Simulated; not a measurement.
### KRuCl3: relaxing a made-up structure

It takes space group Pm-3m (No. 221, cubic). Conventional cell: a = 4.891 Å, b = 4.891 Å, c = 4.891 Å, α = 90.00°, β = 90.00°, γ = 90.00°. Nearest to Ru lie 6 Cl at 2.45 Å. Nearest to K lie 12 Cl at 3.46 Å. Nearest to Cl lie 2 Ru at 2.45 Å and 4 K at 3.46 Å. Farther neighbours and most contacts between anions are not listed.

```
Ru K Cl
1.0
     4.89066    0.00000    0.00000
     0.00000    4.89066    0.00000
     0.00000    0.00000    4.89066
Ru K Cl
1 1 3
Direct
  0.00000 0.00000 0.00000
  0.50000 0.50000 0.50000
  0.50000 0.00000 0.00000
  0.00000 0.00000 0.50000
  0.00000 0.50000 0.00000
```

- method: DFT, PBE, plane-wave PAW, default files, scalar-relativistic, no spin, cell and ions relaxed at zero pressure
- program: unnamed code
- settings: cutoff 420 eV, 5×5×5 k-mesh, Fermi-Dirac occupations, smearing width 0.05 eV
- cost: 1 run, 3.3 s in all on 4 threads of Arm Neoverse V2, shared host (the runs of this entry)
- notes: This run has no spin polarisation, although Ru can carry a moment. The runs have no spin, and magnetism wasn’t tested.
- space group, relaxed: Pm-3m
- conventional cell: a = 4.891, b = 4.891, c = 4.891 Å; α = 90.0°, β = 90.0°, γ = 90.0°
- volume per atom: 23.40 Å³ (guess 27.88)

KRuCl3 relaxes to Pm-3m with a = 4.891, b = 4.891 and c = 4.891 Å. The guessed volume was 19 % too large.

[Logs are printed without paths, hosts, clocks, repeated set-up lines and the standing remarks that a program may print on its own settings, such as how far it seeks lower states.]

[Hosts, paths, dates, database ids (printed as entryN), source tags and the programs' standing remarks are cut or masked in the printed files.]
